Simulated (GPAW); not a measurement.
## Screening of a field by Cl-SnSn-Cl chair monolayer

How does Cl-SnSn-Cl chair monolayer screen a perpendicular field?

Calculated with GPAW 26.7.0; GPAW, PAW setups; layer in a repeated cell with vacuum, relaxation of atoms and in-plane cell, in the first sound run; inputs show where later runs differ.

### Step 1. Starting point

The cell holds 4 atoms: 2 Cl and 2 Sn. Cell: a = 4.587 Å, b = 4.587 Å, c = 19.747 Å, α = 90.0°, β = 90.0°, γ = 120.0°. Vacuum lies along c.

### Step 2. Relaxation

Forces are removed first; all later runs use this geometry.

Contents of run.py:

```python
import json
import numpy as np
from ase import Atoms
from ase.filters import FrechetCellFilter
from ase.optimize import BFGS
from gpaw import GPAW, PW

slab = Atoms(
    ['Cl', 'Sn', 'Sn', 'Cl'],
    positions=[
        [2.29350, 1.32415, 7.00000],
        [2.29350, 1.32415, 9.41000],
        [-0.00000, 2.64831, 10.33667],
        [-0.00000, 2.64831, 12.74667]],
    cell=[[4.587, 0.0, 0.0], [-2.2935, 3.97246, 0.0], [0.0, 0.0, 19.7467]],
    pbc=[True, True, True])

slab.calc = GPAW(mode=PW(600), xc='PBE', kpts={'size': (9, 9, 1), 'gamma': True},
                 occupations={'name': 'fermi-dirac', 'width': 0.05}, nbands='200%',
                 convergence={'density': 1e-05}, maxiter=200,
                 symmetry={'tolerance': 1e-3}, txt='slab.txt')
result = {}
# The in-plane cell is free; stress needs a cell that repeats along all three vectors
path = []
opt = BFGS(FrechetCellFilter(slab, mask=[1, 1, 0, 0, 0, 1]), maxstep=0.2)
opt.attach(lambda: path.append((slab.get_potential_energy(), slab.positions.tolist(), slab.get_forces().tolist())))
result['relaxed'] = bool(opt.run(fmax=0.02, steps=45))
result['path'] = path
result['cell'] = slab.cell.tolist()
print('in-plane lattice', slab.cell.cellpar().round(4)[[0, 1, 5]])
energy = slab.get_potential_energy()
fermi = slab.calc.get_fermi_level()
v = slab.calc.get_electrostatic_potential().mean((0, 1)) - fermi
n = slab.calc.get_pseudo_density().mean((0, 1))
L = slab.cell[2, 2]
z = np.arange(len(v)) * L / len(v)
low, high = slab.positions[:, 2].min(), slab.positions[:, 2].max()
below, above = np.interp([low - 4.8, high + 4.8], z, v)
slopes = [np.interp(x, z, np.gradient(v, z)) for x in (low - 4.8, high + 4.8)]
eps = np.array([[slab.calc.get_eigenvalues(k, s) for k in range(len(slab.calc.get_ibz_k_points()))]
                for s in range(slab.calc.get_number_of_spins())]) - fermi
top, bottom = eps[eps < 0].max(), eps[eps > 0].min()
dipole = slab.get_dipole_moment()[2]
print(f'energy {energy:.4f} eV, Fermi level {fermi:.4f} eV, dipole {dipole:.5f} e A')
print(f'potential 4.8 A off the faces, from the Fermi level: lower {below:.4f} eV, upper {above:.4f} eV')
print(f'slope of the potential there: lower {slopes[0]:.5f}, upper {slopes[1]:.5f} eV/A')
print(f'nearest levels on the mesh: {top:.4f} and {bottom:.4f} eV')
print('magnetic moment', round(slab.get_magnetic_moment(), 3))
result.update(energy=energy, fermi=fermi, dipole=dipole, below=below, above=above, slopes=slopes, edges=[top, bottom],
              z=z.tolist(), v=v.tolist(), n=n.tolist(), positions=slab.positions.tolist(),
              forces=slab.get_forces(apply_constraint=False).tolist(), moments=slab.get_magnetic_moments().tolist())
json.dump(result, open('result.json', 'w'))
```

Started as:

```console
$ OMP_NUM_THREADS=1 OPENBLAS_NUM_THREADS=1 python run.py
```

Log:

```text
Step          Energy          fmax
BFGS:    0      -13.871574        0.642263
BFGS:    1      -13.895194        0.576053
BFGS:    2      -13.948366        0.628607
BFGS:    3      -13.965103        0.647847
BFGS:    4      -14.102301        0.302172
BFGS:    5      -14.107902        0.125521
BFGS:    6      -14.108839        0.093762
BFGS:    7      -14.109911        0.127758
BFGS:    8      -14.111489        0.137405
BFGS:    9      -14.112921        0.092546
BFGS:   10      -14.113474        0.037160
BFGS:   11      -14.113565        0.005512
in-plane lattice [  4.9197   4.9197 120.    ]
energy -14.1121 eV, Fermi level -3.5755 eV, dipole -0.00040 e A
potential 4.8 A off the faces, from the Fermi level: lower 6.3949 eV, upper 6.3958 eV
slope of the potential there: lower -0.00019, upper -0.00018 eV/A
nearest levels on the mesh: -0.0256 and 0.7287 eV
magnetic moment 0.0
```

Wall time 22 min (1 thread of Arm Neoverse V1, shared host); peak memory 0.68 GiB.

This step gave:

```
dipole along the normal                    : -4.01e-4 e·Å
levels nearest the Fermi level on the mesh : -0.02563, 0.7287 eV from the Fermi level
```

Electrostatic potential energy of an electron (without an applied field's), less the Fermi level, planar mean against z:

z (Å), electrostatic potential energy of an electron (without an applied field's), less the Fermi level, planar mean (eV) and a bar from the least value:
```
      0.0        6.4 ##############################
      0.5        6.4 ##############################
      1.0        6.4 ##############################
      1.5        6.4 ##############################
      2.0        6.4 ##############################
      2.5        6.4 ##############################
      3.0        6.4 ##############################
      3.5        6.4 ##############################
      4.0        6.4 ##############################
      4.5        6.4 ##############################
      5.0        6.4 ##############################
      5.5        6.3 ##############################
      6.0        6.0 #############################
      6.5        4.3 ###########################
      7.0       -2.1 ################
      7.5        0.0 ####################
      8.0        3.7 ##########################
      8.5        2.3 #######################
      9.0       -2.9 ###############
      9.5      -10.8 ###
     10.0      -12.4 
     10.5       -7.1 #########
     11.0        0.3 ####################
     11.5        3.4 #########################
     12.0        2.7 ########################
     12.5       -3.2 ###############
     13.0        1.7 #######################
     13.5        5.5 #############################
     14.0        6.2 ##############################
     14.5        6.4 ##############################
     15.0        6.4 ##############################
     15.5        6.4 ##############################
     16.0        6.4 ##############################
     16.5        6.4 ##############################
     17.0        6.4 ##############################
     17.5        6.4 ##############################
     18.0        6.4 ##############################
     18.5        6.4 ##############################
     19.0        6.4 ##############################
     19.5        6.4 ##############################
```

Table of pseudo valence density, planar mean by z:

z (Å), pseudo valence density, planar mean (e/Å³) and a bar:
```
      4.0      0.000 
      4.5      0.000 
      5.0      0.001 
      5.5      0.004 
      6.0      0.025 #
      6.5      0.125 #####
      7.0      0.220 ########
      7.5      0.217 ########
      8.0      0.107 ####
      8.5      0.078 ###
      9.0      0.238 #########
      9.5      0.804 #############################
     10.0      0.822 ##############################
     10.5      0.514 ###################
     11.0      0.121 ####
     11.5      0.077 ###
     12.0      0.166 ######
     12.5      0.216 ########
     13.0      0.199 #######
     13.5      0.060 ##
     14.0      0.011 
     14.5      0.002 
     15.0      0.000 
     15.5      0.000
```

The relaxation lowered the energy of the cell by 0.241 eV (energies extrapolated to zero smearing; the optimiser's log prints free energies). The largest force left on a free atom is 0.0055 eV/Å.

### Step 3. The slab's potential

The work function is the vacuum plateau of the electrostatic potential less the Fermi level; a dipole layer lets the two faces have plateaus of their own.

This step: GPAW, PAW setups; slab in vacuum (GPAW 26.7.0).

The cell differs from the one that the last finished run ended in (c 19.747 → 19.418 Å).

run.py, as its differences from that of step 2:

```diff
@@ -3,4 +3,2 @@
 from ase import Atoms
-from ase.filters import FrechetCellFilter
-from ase.optimize import BFGS
 from gpaw import GPAW, PW
@@ -10,22 +8,15 @@
     positions=[
-        [2.29350, 1.32415, 7.00000],
-        [2.29350, 1.32415, 9.41000],
-        [-0.00000, 2.64831, 10.33667],
-        [-0.00000, 2.64831, 12.74667]],
-    cell=[[4.587, 0.0, 0.0], [-2.2935, 3.97246, 0.0], [0.0, 0.0, 19.7467]],
-    pbc=[True, True, True])
+        [2.45986, 1.42020, 7.00000],
+        [2.45986, 1.42020, 9.37320],
+        [0.00000, 2.84040, 10.04461],
+        [0.00000, 2.84040, 12.41781]],
+    cell=[[4.91972, -0.0, 0.0], [-2.45986, 4.2606, 0.0], [0.0, 0.0, 19.4178]],
+    pbc=[True, True, False])
 
-slab.calc = GPAW(mode=PW(600), xc='PBE', kpts={'size': (9, 9, 1), 'gamma': True},
+slab.calc = GPAW(mode=PW(400), xc='PBE', kpts={'size': (9, 9, 1), 'gamma': True},
                  occupations={'name': 'fermi-dirac', 'width': 0.05}, nbands='200%',
                  convergence={'density': 1e-05}, maxiter=200,
+                 poissonsolver={'dipolelayer': 'xy'},
                  symmetry={'tolerance': 1e-3}, txt='slab.txt')
 result = {}
-# The in-plane cell is free; stress needs a cell that repeats along all three vectors
-path = []
-opt = BFGS(FrechetCellFilter(slab, mask=[1, 1, 0, 0, 0, 1]), maxstep=0.2)
-opt.attach(lambda: path.append((slab.get_potential_energy(), slab.positions.tolist(), slab.get_forces().tolist())))
-result['relaxed'] = bool(opt.run(fmax=0.02, steps=45))
-result['path'] = path
-result['cell'] = slab.cell.tolist()
-print('in-plane lattice', slab.cell.cellpar().round(4)[[0, 1, 5]])
 energy = slab.get_potential_energy()
```

Log:

```text
energy -13.8036 eV, Fermi level -3.5269 eV, dipole 0.00022 e A
potential 4.8 A off the faces, from the Fermi level: lower 6.3962 eV, upper 6.3949 eV
slope of the potential there: lower -0.00006, upper 0.00006 eV/A
nearest levels on the mesh: -0.0256 and 0.7259 eV
magnetic moment 0.0
```

Run time: 72 s. Hardware: 1 thread; peak memory 0.29 GiB.

Numbers from this step:

* dipole along the normal: 2.23e-4 e·Å
* levels nearest the Fermi level on the mesh: -0.02559, 0.7259 eV from the Fermi level
* upper work function: 6.395 eV
* lower work function: 6.396 eV

The electrostatic potential energy of an electron (without an applied field's), less the Fermi level, planar mean by z:

```
z (Å)  electrostatic potential energy of an electron (without an applied field's), less the Fermi level, planar mean (eV)
  0.0                                                                                                                6.40
  0.5                                                                                                                6.40
  1.0                                                                                                                6.40
  1.5                                                                                                                6.40
  2.0                                                                                                                6.40
  2.5                                                                                                                6.40
  3.0                                                                                                                6.40
  3.5                                                                                                                6.40
  4.0                                                                                                                6.40
  4.5                                                                                                                6.39
  5.0                                                                                                                6.38
  5.5                                                                                                                6.28
  6.0                                                                                                                5.73
  6.5                                                                                                                2.76
  7.0                                                                                                               -3.44
  7.5                                                                                                                1.96
  8.0                                                                                                                3.60
  8.5                                                                                                                1.04
  9.0                                                                                                               -5.67
  9.5                                                                                                               -12.1
 10.0                                                                                                               -11.6
 10.5                                                                                                               -4.28
 11.0                                                                                                                1.71
 11.5                                                                                                                3.68
 12.0                                                                                                                1.07
 12.5                                                                                                               -3.05
 13.0                                                                                                                3.59
 13.5                                                                                                                5.90
 14.0                                                                                                                6.31
 14.5                                                                                                                6.38
 15.0                                                                                                                6.39
 15.5                                                                                                                6.39
 16.0                                                                                                                6.39
 16.5                                                                                                                6.39
 17.0                                                                                                                6.39
 17.5                                                                                                                6.39
 18.0                                                                                                                6.39
 18.5                                                                                                                6.39
 19.0                                                                                                                6.40
```

The pseudo valence density, planar mean by z:

| z (Å) | pseudo valence density, planar mean (e/Å³) |
| --- | --- |
| 0.00 | 0 |
| 0.65 | 0 |
| 1.29 | 0 |
| 1.94 | 0 |
| 2.59 | 1.0e-6 |
| 3.24 | 2.5e-6 |
| 3.88 | 2.9e-5 |
| 4.53 | 2.6e-4 |
| 5.39 | 0.00526 |
| 6.04 | 0.0509 |
| 6.69 | 0.222 |
| 7.34 | 0.222 |
| 7.98 | 0.0838 |
| 8.63 | 0.131 |
| 9.28 | 0.766 |
| 9.92 | 0.842 |
| 10.57 | 0.244 |
| 11.22 | 0.0717 |
| 11.87 | 0.175 |
| 12.51 | 0.217 |
| 13.16 | 0.100 |
| 13.81 | 0.0114 |
| 14.67 | 5.4e-4 |
| 15.32 | 5.6e-5 |
| 15.97 | 7.1e-6 |
| 16.61 | 0 |
| 17.26 | 0 |
| 17.91 | 0 |
| 18.55 | 0 |
| 19.20 | 0 |

The potential is flat to 5.6e-5 eV/Å where it is read, so the vacuum is wide enough.

### Step 4. In a field

A uniform field along the normal polarises the slab; the atoms stay fixed, so this is the electronic response alone.

run.py, as its differences from that of step 3:

```diff
@@ -4,2 +4,3 @@
 from gpaw import GPAW, PW
+from gpaw.external import ConstantElectricField
 
@@ -19,2 +20,3 @@
                  poissonsolver={'dipolelayer': 'xy'},
+                 external=ConstantElectricField(-0.2, [0, 0, 1]),
                  symmetry={'tolerance': 1e-3}, txt='slab.txt')
```

Log:

```text
energy -13.8165 eV, Fermi level -3.5269 eV, dipole -0.12888 e A
potential 4.8 A off the faces, from the Fermi level: lower 5.8398 eV, upper 6.9523 eV
slope of the potential there: lower -0.00005, upper 0.00005 eV/A
nearest levels on the mesh: -0.0256 and 0.7254 eV
magnetic moment 0.0
```

Elapsed: 4.1 min, on 1 thread; peak memory 0.5 GiB.

This step gave:

```yaml
dipole_along_the_normal: -0.1289 e·Å
levels_nearest_the_fermi_level_on_the_mesh: -0.02564, 0.7254 eV from the Fermi level
potential_below_the_slab_the_applied_field_s_own_ramp_left_out: 5.840 eV from the Fermi level
potential_above_the_slab_the_applied_field_s_own_ramp_left_out: 6.952 eV from the Fermi level
```

Electrostatic potential energy of an electron (without an applied field's), less the Fermi level, planar mean against z:

| z (Å) | electrostatic potential energy of an electron (without an applied field's), less the Fermi level, planar mean (eV) |
| --- | --- |
| 0.0 | 6.40 |
| 0.5 | 5.84 |
| 1.0 | 5.84 |
| 1.5 | 5.84 |
| 2.0 | 5.84 |
| 2.5 | 5.84 |
| 3.0 | 5.84 |
| 3.5 | 5.84 |
| 4.0 | 5.84 |
| 4.5 | 5.84 |
| 5.0 | 5.82 |
| 5.5 | 5.73 |
| 6.0 | 5.20 |
| 6.5 | 2.27 |
| 7.0 | -3.87 |
| 7.5 | 1.60 |
| 8.0 | 3.32 |
| 8.5 | 0.833 |
| 9.0 | -5.80 |
| 9.5 | -12.2 |
| 10.0 | -11.5 |
| 10.5 | -4.13 |
| 11.0 | 1.93 |
| 11.5 | 3.97 |
| 12.0 | 1.43 |
| 12.5 | -2.62 |
| 13.0 | 4.09 |
| 13.5 | 6.44 |
| 14.0 | 6.86 |
| 14.5 | 6.94 |
| 15.0 | 6.95 |
| 15.5 | 6.95 |
| 16.0 | 6.95 |
| 16.5 | 6.95 |
| 17.0 | 6.95 |
| 17.5 | 6.95 |
| 18.0 | 6.95 |
| 18.5 | 6.95 |
| 19.0 | 6.94 |

Force by atom:

| atom | x (eV/Å) | y (eV/Å) | z (eV/Å) | size |
| --- | --- | --- | --- | --- |
| Cl1 | 0.000 | 0.000 | 0.095 | 0.095 |
| Sn2 | 0.000 | 0.000 | -0.102 | 0.102 |
| Sn3 | 0.000 | 0.000 | -0.090 | 0.090 |
| Cl4 | 0.000 | 0.000 | 0.097 | 0.097 |

The dipole is now -0.129 e Å, against 2.2e-4 in the run without a field.

(Continued in part 2 of 2.)

[Logs are printed without paths, hosts, clocks, repeated set-up lines and the standing remarks that a program may print on its own settings, such as how far it seeks lower states.]

[Hosts, paths, dates, database ids (printed as entryN), source tags and the programs' standing remarks are cut or masked in the printed files.]
